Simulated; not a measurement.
# Random alloy of the monoclinic HfO2 with Si on Hf sites line, x = 0.1562 (96 atoms): from LDA to hybrid functionals, part 2 of 3

Wanted: a ladder of functionals for random alloy of the monoclinic HfO2 with Si on Hf sites line, x = 0.1562 (96 atoms) at one geometry.

Kohn-Sham DFT, PBE, PAW (set soft_2), plane waves.

The cell: 27 Hf, 5 Si and 64 O. The host structure and its lattice constant were typed by rule, without a check against the phase diagram. Only the Γ point is sampled, in a cell whose shortest periodic width is 10 Å. No spin–orbit coupling is included.

So far. Step 2 (Plane-wave single point): The r.m.s. force component of 0.89 eV/Å and the pressure of 3.3 GPa set the scale for the differences below.

### Step 3. Functional HSE06

HSE06 mixes in a quarter of exact exchange at short range, which counters self-interaction, at a higher cost.

This step: Kohn-Sham DFT, HSE06, PAW (set soft_2), plane waves.

Contents of input.yaml:

```yaml
crystal:
  lattice:
    - [10.16774, 0.0, 0.0]
    - [0.0, 10.26665, 0.0]
    - [-1.75504, 0.0, 10.37644]
  atoms:
    [... the 96 atom lines of step 2 ...]
kpoints:
  mp_grid: { grid: [1, 1, 1] }
hamiltonian:
  xc: hse06
scf:
  occupations: { method: fixed }
output:
  forces: true
  stress: true
  populations: true
  dos:
    method: { smearing: { sigma: 0.08 } }
    de: 0.1
    projected: { site_lists: { Hf: [Hf], O: [O], Si: [Si] } }
  eigenvalues: true
```

Launch:

```sh
> dft run input.yaml --threads 4 --pin off --max-ram 8192MiB --backend cpu --events-out ev --progress --plain --runs-dir out
```

Numbers of over 12 decimals in the logs are rounded to 6 here.

Log:

```text
Warning: output.stress: scf.convergence.dr2_threshold = 1e-7 eV (the SCF's general default) is looser than the 1.6e-9 eV advised for a printed stress (1e-10 eV for each atom of the cell: 96, of which 16 are counted). What an SCF threshold leaves in a stress goes as its square root, and in the free energy as the threshold itself, and one threshold admits the most on a small cell: [...]
Warning: output.stress: scf.exx.energy_threshold = 1e-6 eV is looser than the 1.6e-7 eV advised for a stress under a hybrid functional (1e-8 eV for each atom of the cell: 96, of which 16 are counted). Every SCF of the exchange loop can meet its threshold on dr2 while the loop round them stops early: [...]
exact exchange: scf.exx.singularity resolves to wigner_seitz, which cuts the screened interaction at the faces of the exchange supercell's Wigner-Seitz cell, so that each pair interacts once, at the shortest of its separations (the periodic images that this leaves out come, [...]
[...]
davidson cushion auto → on  (no smearing: the cushion is to keep the highest requested band from converging to the state above it; pin scf.eigensolver.cushion to override)
Crystal: 96 atoms, lattice volume = 1083.182 Å³
Basis set: ecut = 420 eV, 21183 PW (Γ), exchange–correlation on 144×144×144 points (8 copies of the dense FFT grid, shifted against one another)
Bands: 664, of which v1, the nominal top of the filled ones, is band 553 counted from 1 (552 counted from 0)
Symmetry: 1 space group operations
[...]
k-points: 1
[...]
SCF iter   1: F=—  HF=-464111.697028 eV  |F-HF|=—  |Δ(HF+E_count)|=         —  Δρ=4.83e-3  dr2=3.72e-1  ethr=1.77e-3  ⟨swp⟩=7.0  Hψ=2781  notcnv=0
[...]
SCF iter   5: F=—  HF=-464111.647137 eV  |F-HF|=—  |Δ(HF+E_count)|=   6.76e-4  Δρ=2.65e-4  dr2=5.07e-4  ethr=4.39e-7  ⟨swp⟩=3.0  Hψ=1730  notcnv=0
SCF iter   6: F=-464111.647262 eV  HF=-464111.647244 eV  |F-HF|=1.86e-5  |Δ(HF+E_count)|=   1.07e-4  Δρ=9.97e-5  dr2=5.75e-5  ethr=4.58e-8  ⟨swp⟩=3.0  Hψ=1695  notcnv=0
SCF 1 stopped early in 6 iterations: F = -464111.647262 eV  dr2 = 5.75e-5
[...]
Exchange kernel: α = 0.2500, screened, ω = 0.2079 Å⁻¹, Wigner–Seitz truncation, v(0) = 919.6073 eV·Å³, q-mesh 1×1×1, nearest image of the exchange supercell L = 10.17 Å, pair-density grid 48×54×54, without the augmentation charges, whose exchange is taken in its separable form (sized by the pseudopotential files, [...]
Frozen-core exchange: fock
SCF iter   1: F=—  HF=-464115.796816 eV  |F-HF|=—  |Δ(HF+E_count)|=         —  Δρ=1.11e-2  dr2=1.50e0  ethr=5.20e-8  ⟨swp⟩=9.0  Hψ=4534  notcnv=0
[...]
SCF iter   7: F=—  HF=-464114.698695 eV  |F-HF|=—  |Δ(HF+E_count)|=   6.75e-3  Δρ=2.52e-4  dr2=7.25e-4  ethr=2.14e-8  ⟨swp⟩=5.0  Hψ=2605  notcnv=0
SCF iter   8: F=-464114.698451 eV  HF=-464114.698476 eV  |F-HF|=2.58e-5  |Δ(HF+E_count)|=   2.18e-4  Δρ=5.03e-5  dr2=3.94e-5  ethr=2.14e-8  ⟨swp⟩=3.0  Hψ=1819  notcnv=0
SCF 2 stopped early in 8 iterations: F = -464114.698451 eV  dr2 = 3.94e-5
  Residual-converged pass: ⟨swp⟩=4.0  Hψ=1947  notcnv=0  max |occ|·‖R‖ = 6.2e-6 eV (tolerance 6.7e-6 eV)  dr2=3.95e-5  dr2_onsite=3.02e-6  max |Δocc| = 0.0e0
[...]
hybrid outer 1: dexx = +5.806e-1 eV, tail = 1.37e-2 eV
[...]
Frozen-core exchange: fock
SCF iter   1: F=—  HF=-464114.672620 eV  |F-HF|=—  |Δ(HF+E_count)|=         —  Δρ=1.22e-4  dr2=1.01e-4  ethr=6.18e-6  ⟨swp⟩=2.0  Hψ=1461  notcnv=0
[...]
SCF iter   6: F=—  HF=-464114.672733 eV  |F-HF|=—  |Δ(HF+E_count)|=   5.44e-8  Δρ=1.45e-6  dr2=2.41e-8  ethr=2.11e-11  ⟨swp⟩=3.0  Hψ=1681  notcnv=0
SCF iter   7: F=-464114.672733 eV  HF=-464114.672733 eV  |F-HF|=4.66e-10  |Δ(HF+E_count)|=   3.14e-9  Δρ=5.73e-7  dr2=1.15e-8  ethr=1.65e-11 (applied; sched 1.00e-12)  ⟨swp⟩=2.0  Hψ=1461  notcnv=0
SCF 3 converged in 7 iterations: F = -464114.672733 eV  dr2 = 1.15e-8
[...]
hybrid outer 2: dexx = +6.005e-5 eV, tail = 1.67e-6 eV, Δε = 9.14e-3 eV (about 2.48e-4 eV left of the loop's levels), ΔF = 8.86e-3 eV/Å (tail 1.65e-3)
[...]
Frozen-core exchange: fock
SCF iter   1: F=—  HF=-464114.672727 eV  |F-HF|=—  |Δ(HF+E_count)|=         —  Δρ=4.00e-6  dr2=1.53e-7  ethr=7.57e-10  ⟨swp⟩=7.0  Hψ=1648  notcnv=0
[...]
SCF iter   2: F=-464114.672727 eV  HF=-464114.672727 eV  |F-HF|=3.20e-9  |Δ(HF+E_count)|=   4.97e-8  Δρ=1.07e-6  dr2=9.90e-9  ethr=2.14e-11 (applied; sched 1.26e-11)  ⟨swp⟩=4.0  Hψ=1887  notcnv=0
SCF 4 converged in 2 iterations: F = -464114.672727 eV  dr2 = 9.90e-9
[...]
hybrid SCF converged: 3 outer / 17 inner (+6 warm-up), last move |dexx| = 3.45e-8 eV, tail = 2.45e-8 eV
Stability not checked: this state was not tested for a lower state beside it, because the functional holds exact exchange (a hybrid, or Hartree-Fock), whose exchange loop this test does not read (fock_operator; see scf.lower_state_search)
Free energy (F): -464114.672727 eV
Frozen-core exchange: fock
[...]
Internal energy: -464114.672727 eV  (E = F + TS)
E sigma→0 (E₀):  -464114.672727 eV
Fermi energy:    12.067780 eV
[...]
Σ components = -464114.672727   (vs F -464114.672727, Δ=5.82e-11)
--- Forces (eV/Å), atoms counted from 1 ---
  atom   1  Hf    -0.74089215     0.69168415     0.71607190
  atom   2  Si     1.99739908     0.62660782     1.20020004
  atom   3  Hf    -0.88489189     0.04660029    -0.57731259
  atom   4  Hf     0.84799492    -0.73547577     0.83558012
[...]
atom  96  O      1.37010161     1.26533431    -1.08683871
  max |Σ_I F_I| component: 7.49e-5 eV/Å
--- Stress (GPa, compression-positive) ---
       -3.231751       0.298413       0.620188
        0.298413      -3.737385       0.113203
        0.620188       0.113203      -2.207734
  P = ⅓ Tr σ = -3.0590 GPa (-30.590 kbar)
--- Band table (eV) ---
[...]
--- Löwdin populations: 96 sites ---
  site symbol       q [e]
     0     Hf     24.4444
     1     Si      2.4997
     2     Hf     24.4433
[...]
95      O      6.7340
  spilling = 0.003302 (of n_electrons = 1106.000000)
```

Run time: 6.1 min. Hardware: 4 threads of INTEL XEON PLATINUM 8581C at 2.10GHz (Emerald Rapids), shared host; peak memory 5.4 GiB.

The program notes that the exchange threshold is loose for the stress and the SCF threshold is loose for the stress.

Forces differ from the reference by 115 meV/Å r.m.s., 13 % of their size; the pressure by -6.4 GPa and the gap by +1.4 eV. It took 6.1 min and 23 cycles; the reference's time can't be set against it, since the two runs asked for unlike analyses.

The run gave:

| Item | Value |
| --- | --- |
| free energy | -464114.6727 eV |
| free energy per atom | -4834.5278 eV/atom |
| SCF cycles | 23 |
| pressure | -3.059 GPa |
| r.m.s. force component | 0.9708 eV/Å |
| longest force | 3.856 eV/Å |
| Fermi energy | 12.07 eV |
| gap (highest filled to lowest empty level) | 3.544 eV |
| spilling of the projection | 0.003302 |

Length of the force by element:

```tsv
element	coordination	atoms	mean length of the force (eV/Å)	spread	least	most
Hf	all	27	0.962	0.346	0.175	1.73
O	all	64	1.49	1.08	0.142	3.86
Si	all	5	2.27	0.330	1.84	2.64
```

Löwdin charges by element (they lack the spilled electrons, 0.038 e an atom on average):

```tsv
element	coordination	atoms	mean charge (e)	spread	least	most
Hf	all	27	1.56	0.0118	1.53	1.58
O	all	64	-0.717	0.0189	-0.749	-0.682
Si	all	5	1.50	0.0035	1.49	1.50
```

States in the cell by windows of 1 eV, zero at the Fermi level; the larger projections on atomic orbitals stand beside the total:

```tsv
from (eV)	to (eV)	total	O p	Hf d	O s	Hf f
-18	-17	52.6	0.1	4.6	43.7	0.6
-17	-14	0.0	0.0	0.0	0.0	0.0
-14	-13	1.0	0.0	0.0	0.0	1.0
-13	-12	377.0	1.0	0.2	0.7	374.9
-12	-9	0.0	0.0	0.0	0.0	0.0
-9	-8	0.8	0.4	0.1	0.0	0.0
-8	-7	7.3	3.9	0.5	0.3	0.0
-7	-6	2.0	1.1	0.1	0.1	0.0
-6	-5	36.3	25.5	6.6	0.3	0.1
-5	-4	66.7	49.0	12.9	0.7	0.1
-4	-3	62.7	49.8	8.4	1.0	0.2
-3	-2	66.7	56.5	6.5	0.7	0.2
-2	-1	84.1	75.3	5.6	0.4	0.2
-1	0	56.7	53.5	1.7	0.2	0.1
0	1	0.8	0.8	0.0	0.0	0.0
1	3	0.0	0.0	0.0	0.0	0.0
3	4	3.9	1.2	0.5	0.3	0.0
4	5	6.1	2.1	0.8	0.3	0.0
```

The curve was stored every 0.10 eV, coarse against its broadening of 0.08 eV, so these counts are rough.

With fixed occupations the program's Fermi level is the highest filled level; weight inside the gap is the broadening of levels at its edges.

Between -26 and -18 eV lie 75 more states.

The stored curve holds about 890 of the 1106 electrons; the rest, give or take the few that broadening carries across the Fermi level, lie in deeper levels below its range.

The levels nearest the highest filled one (over half full), pooled over k-points and spins:

```tsv
level less the highest filled one (eV)	occupation
-0.444	2
-0.434	2
-0.411	2
-0.207	2
-0.151	2
0	2
3.54	0
3.93	0
4.17	0
4.36	0
4.55	0
6.00	0
```

### Step 4. Functional r2SCAN (500 eV)

The meta-GGA r2SCAN uses the kinetic energy density as well as the density and its gradient. Besides, the cutoff goes from 420 to 500 eV.

This step: Kohn-Sham DFT, r2SCAN, PAW (set soft_2), plane waves.

input.yaml: that of step 3 with these lines changed.

```diff
@@ -10,3 +10,3 @@
 hamiltonian:
-  xc: hse06
+  xc: r2scan
 scf:
```

Log:

```text
[...]
Crystal: 96 atoms, lattice volume = 1083.182 Å³
Basis set: ecut = 500 eV, 27527 PW (Γ), exchange–correlation on 300×300×320 points (64 copies of the dense FFT grid, shifted against one another)
Bands: 664, of which v1, the nominal top of the filled ones, is band 553 counted from 1 (552 counted from 0)
Symmetry: 1 space group operations
[...]
k-points: 1
[...]
SCF iter   1: F=—  HF=-464536.383638 eV  |F-HF|=—  |Δ(HF+E_count)|=         —  Δρ=1.16e-2  dr2=1.62e0  dr2_τ=6.09e0  ethr=1.77e-3  ⟨swp⟩=5.0  Hψ=1875  notcnv=0  defer=109
[...]
SCF iter   9: F=—  HF=-464537.926317 eV  |F-HF|=—  |Δ(HF+E_count)|=   5.66e-7  Δρ=5.78e-6  dr2=3.39e-7  dr2_τ=4.75e-8  ethr=2.11e-10  ⟨swp⟩=2.0  Hψ=1105  notcnv=0  defer=106
SCF iter  10: F=-464537.926317 eV  HF=-464537.926317 eV  |F-HF|=1.03e-7  |Δ(HF+E_count)|=   4.55e-8  Δρ=3.26e-6  dr2=9.43e-8  dr2_τ=1.90e-8  ethr=9.04e-12  ⟨swp⟩=12.0  Hψ=3400  notcnv=0
SCF 1 converged in 10 iterations: F = -464537.926317 eV  dr2 = 9.43e-8
[...]
SCF converged after 10 iterations
Free energy (F): -464537.926317 eV
[...]
Internal energy: -464537.926317 eV  (E = F + TS)
E sigma→0 (E₀):  -464537.926317 eV
Fermi energy:    12.783029 eV
[...]
Σ components = -464537.926317   (vs F -464537.926317, Δ=0.00e0)
--- Forces (eV/Å), atoms counted from 1 ---
  atom   1  Hf    -0.66329736     0.66599393     0.74562370
  atom   2  Si     1.92466650     0.59326373     1.13103662
  atom   3  Hf    -0.94360645     0.04998204    -0.62090599
  atom   4  Hf     0.88728752    -0.71632817     0.90004066
[...]
atom  96  O      1.21732608     1.18891784    -1.03772029
  max |Σ_I F_I| component: 4.05e-5 eV/Å
--- Stress (GPa, compression-positive) ---
       -2.862118       0.290932       0.768429
        0.290933      -3.257357       0.104558
        0.768428       0.104558      -1.558583
  P = ⅓ Tr σ = -2.5594 GPa (-25.594 kbar)
--- Band table (eV) ---
[...]
--- Löwdin populations: 96 sites ---
  site symbol       q [e]
     0     Hf     24.4944
     1     Si      2.5155
     2     Hf     24.4940
[...]
95      O      6.7184
  spilling = 0.003098 (of n_electrons = 1106.000000)
```

It took 34 s on 4 threads; peak memory 3.7 GiB; 2.2 min of CPU time.

Forces differ from the reference by 57 meV/Å r.m.s., 6.3 % of their size; the pressure by -5.9 GPa and the gap by +0.51 eV. It took 34 s and 10 cycles; the reference's time can't be set against it, since the two runs asked for unlike analyses.

### Step 5. Functional LDA

LDA has no gradient correction and tends to overbind.

This step: Kohn-Sham DFT, LDA, PAW (set soft_2), plane waves.

input.yaml: that of step 4 with these lines changed.

```diff
@@ -10,3 +10,3 @@
 hamiltonian:
-  xc: r2scan
+  xc: lda
 scf:
```

Log:

```text
[...]
Crystal: 96 atoms, lattice volume = 1083.182 Å³
Basis set: ecut = 420 eV, 21183 PW (Γ)
Bands: 664, of which v1, the nominal top of the filled ones, is band 553 counted from 1 (552 counted from 0)
Symmetry: 1 space group operations
[...]
k-points: 1
[...]
SCF iter   1: F=—  HF=-456606.665458 eV  |F-HF|=—  |Δ(HF+E_count)|=         —  Δρ=2.07e-2  dr2=4.44e0  ethr=1.77e-3  ⟨swp⟩=5.0  Hψ=1848  notcnv=0  defer=109
[...]
SCF iter   9: F=—  HF=-456605.525782 eV  |F-HF|=—  |Δ(HF+E_count)|=   2.69e-7  Δρ=9.08e-6  dr2=7.98e-7  ethr=1.81e-10  ⟨swp⟩=2.0  Hψ=1003  notcnv=0  defer=106
SCF iter  10: F=-456605.525781 eV  HF=-456605.525781 eV  |F-HF|=2.07e-8  |Δ(HF+E_count)|=   1.40e-7  Δρ=2.55e-6  dr2=7.85e-8  ethr=9.04e-12  ⟨swp⟩=11.0  Hψ=3613  notcnv=0
SCF 1 converged in 10 iterations: F = -456605.525781 eV  dr2 = 7.85e-8
[...]
SCF converged after 10 iterations
Free energy (F): -456605.525781 eV
[...]
Internal energy: -456605.525781 eV  (E = F + TS)
E sigma→0 (E₀):  -456605.525781 eV
Fermi energy:    12.772460 eV
[...]
Σ components = -456605.525781   (vs F -456605.525781, Δ=0.00e0)
--- Forces (eV/Å), atoms counted from 1 ---
  atom   1  Hf    -0.55088709     0.67701071     0.68769010
  atom   2  Si     1.76566271     0.58488645     1.09035130
  atom   3  Hf    -0.93155607    -0.03018699    -0.55595326
  atom   4  Hf     0.83838399    -0.74359109     0.80946199
[...]
atom  96  O      1.11816040     1.02668822    -0.89652800
  max |Σ_I F_I| component: 8.10e-5 eV/Å
--- Stress (GPa, compression-positive) ---
      -10.233147       0.265823       0.052479
        0.265823     -10.612640       0.100974
        0.052479       0.100974      -8.974489
  P = ⅓ Tr σ = -9.9401 GPa (-99.401 kbar)
--- Band table (eV) ---
[...]
--- Löwdin populations: 96 sites ---
  site symbol       q [e]
     0     Hf     24.6500
     1     Si      2.6287
     2     Hf     24.6485
[...]
95      O      6.6478
  spilling = 0.003058 (of n_electrons = 1106.000000)
```

Run time: 16 s. Hardware: 4 threads; peak memory 2 GiB.

Forces differ from the reference by 113 meV/Å r.m.s., 13 % of their size; the pressure by -13 GPa and the gap by -0.076 eV.

### Step 6. Functional PBEsol

PBEsol restores the gradient expansion of exchange for slowly varying densities and usually gives shorter bonds in solids than PBE.

This step: Kohn-Sham DFT, PBEsol, PAW (set soft_2), plane waves.

input.yaml: that of step 5 with these lines changed.

```diff
@@ -10,3 +10,3 @@
 hamiltonian:
-  xc: lda
+  xc: pbesol
 scf:
```

Log:

```text
[...]
Crystal: 96 atoms, lattice volume = 1083.182 Å³
Basis set: ecut = 420 eV, 21183 PW (Γ), exchange–correlation on 144×144×144 points (8 copies of the dense FFT grid, shifted against one another)
Bands: 664, of which v1, the nominal top of the filled ones, is band 553 counted from 1 (552 counted from 0)
Symmetry: 1 space group operations
[...]
k-points: 1
[...]
SCF iter   1: F=—  HF=-460293.976240 eV  |F-HF|=—  |Δ(HF+E_count)|=         —  Δρ=1.88e-2  dr2=3.35e0  ethr=1.77e-3  ⟨swp⟩=5.0  Hψ=1856  notcnv=0  defer=109
[...]
SCF iter   9: F=—  HF=-460293.121318 eV  |F-HF|=—  |Δ(HF+E_count)|=   5.66e-7  Δρ=8.84e-6  dr2=7.73e-7  ethr=2.03e-10  ⟨swp⟩=2.0  Hψ=1097  notcnv=0  defer=106
SCF iter  10: F=-460293.121318 eV  HF=-460293.121318 eV  |F-HF|=2.56e-8  |Δ(HF+E_count)|=   1.05e-7  Δρ=2.68e-6  dr2=9.42e-8  ethr=9.04e-12  ⟨swp⟩=11.0  Hψ=3759  notcnv=0
SCF 1 converged in 10 iterations: F = -460293.121318 eV  dr2 = 9.42e-8
[...]
SCF converged after 10 iterations
Free energy (F): -460293.121318 eV
[...]
Internal energy: -460293.121318 eV  (E = F + TS)
E sigma→0 (E₀):  -460293.121318 eV
Fermi energy:    13.017247 eV
[...]
Σ components = -460293.121318   (vs F -460293.121318, Δ=0.00e0)
--- Forces (eV/Å), atoms counted from 1 ---
  atom   1  Hf    -0.54206362     0.66043586     0.72970969
  atom   2  Si     1.73238517     0.57167525     1.09567542
  atom   3  Hf    -1.00389741     0.01492226    -0.60244573
  atom   4  Hf     0.90271024    -0.71850010     0.85811009
[...]
atom  96  O      1.10940362     1.07402136    -0.93641055
  max |Σ_I F_I| component: 6.52e-5 eV/Å
--- Stress (GPa, compression-positive) ---
       -4.232621       0.265956       0.426995
        0.265956      -4.468406       0.092757
        0.426995       0.092757      -3.051603
  P = ⅓ Tr σ = -3.9175 GPa (-39.175 kbar)
--- Band table (eV) ---
[...]
--- Löwdin populations: 96 sites ---
  site symbol       q [e]
     0     Hf     24.6245
     1     Si      2.6174
     2     Hf     24.6232
[...]
95      O      6.6584
  spilling = 0.003076 (of n_electrons = 1106.000000)
```

It took 18 s on 4 threads; peak memory 2.1 GiB; 67 s of CPU time.

Forces differ from the reference by 60 meV/Å r.m.s., 6.7 % of their size; the pressure by -7.2 GPa and the gap by -0.021 eV.

### Step 7. Changed: basis.ecutwfc = "300 eV"

Changed here: basis.ecutwfc = "300 eV".

This step: Kohn-Sham DFT, PBE, PAW (set soft_2), plane waves.

input.yaml, the sections that differ from step 6:

```yaml
hamiltonian:
  xc: pbe
output:
  forces: true
  stress: true
  populations: intrinsic
  dos:
    method: { smearing: { sigma: 0.1 } }
    de: 0.1
    projected: { site_lists: { Hf: [Hf], O: [O], Si: [Si] } }
  eigenvalues: true
basis:
  ecutwfc: "300 eV"
# crystal, kpoints, scf: as in step 6
```

Log:

```text
Warning: basis.ecutwfc = 300 eV is below the records' recommended 420 eV, and the density's cutoff is lower with it unless basis.ecutrho_ratio is high enough to keep the records' density cutoff: compare with a run at a higher cutoff
[...]
Crystal: 96 atoms, lattice volume = 1083.182 Å³
Basis set: ecut = 300 eV, 12781 PW (Γ), exchange–correlation on 120×120×120 points (8 copies of the dense FFT grid, shifted against one another)
Bands: 664, of which v1, the nominal top of the filled ones, is band 553 counted from 1 (552 counted from 0)
Symmetry: 1 space group operations
[...]
k-points: 1
[...]
SCF iter   1: F=—  HF=-464081.396844 eV  |F-HF|=—  |Δ(HF+E_count)|=         —  Δρ=2.08e-2  dr2=1.50e0  ethr=1.77e-3  ⟨swp⟩=5.0  Hψ=1839  notcnv=0  defer=108
[...]
SCF iter  11: F=-464081.073523 eV  HF=-464081.073523 eV  |F-HF|=9.55e-9  |Δ(HF+E_count)|=   5.82e-9  Δρ=1.24e-6  dr2=1.91e-8  ethr=9.04e-12  ⟨swp⟩=11.0  Hψ=2721  notcnv=0
SCF 1 converged in 11 iterations: F = -464081.073523 eV  dr2 = 1.91e-8
[...]
SCF converged after 11 iterations
Free energy (F): -464081.073523 eV
[...]
Internal energy: -464081.073523 eV  (E = F + TS)
E sigma→0 (E₀):  -464081.073523 eV
Fermi energy:    13.163931 eV
[...]
--- Forces (eV/Å), atoms counted from 1 ---
  atom   1  Hf    -0.55640896     0.62531080     0.75310142
  atom   2  Si     1.80572410     0.57431416     1.06631920
  atom   3  Hf    -1.17148655     0.11680873    -0.60479867
  atom   4  Hf     1.01633519    -0.68971667     0.91785313
  atom   5  O     -0.42594331    -0.10823851    -0.52873310
  atom   6  O     -1.39507765    -2.11673460     1.48413367
  atom   7  O      0.26533785    -1.16541097    -1.63713030
  atom   8  O     -0.18425169    -1.10335658     1.59692258
  atom   9  O      0.79069979    -0.62286024    -1.26897815
  atom  10  O      1.11651637     1.64113968     1.34133244
  atom  11  O      1.05458002     0.83289200    -0.65412789
  atom  12  O      0.25255027     0.45026046    -0.05635418
  atom  13  Si    -1.91089195     0.71062674    -1.17900503
  atom  14  Hf    -1.01090167    -0.26521056     0.98360192
[...]
atom  95  O     -0.42182062    -0.57453837    -0.55060593
  atom  96  O      1.11971869     1.11035160    -0.94902524
  max |Σ_I F_I| component: 4.07e-5 eV/Å
--- Stress (GPa, compression-positive) ---
        2.899820       0.286014       0.783479
        0.286014       2.061558       0.078595
        0.783479       0.078595       3.184778
  P = ⅓ Tr σ = 2.7154 GPa (27.154 kbar)
--- Band table (eV) ---
[...]
--- intrinsic populations: 96 sites ---
  site symbol       q [e]
     0     Hf     24.5819
     1     Si      2.5966
     2     Hf     24.5828
[...]
95      O      6.7346
  spilling = -0.000000 (of n_electrons = 1106.000000)
```

The job ended after 13 s (4 threads; peak memory 1.5 GiB; 46 s of CPU time).

The program notes that the cutoff lies under the one recommended for these potentials.

Forces differ from the reference by 46 meV/Å r.m.s., 5.1 % of their size; the energy by +316 meV/atom, the pressure by -0.60 GPa and the gap by -0.020 eV.

[end of part 2 of 3]

[Logs are printed without paths, hosts, clocks, repeated set-up lines and the standing remarks that a program may print on its own settings, such as how far it seeks lower states.]

[Hosts, paths, dates, database ids (printed as entryN), source tags and the programs' standing remarks are cut or masked in the printed files.]
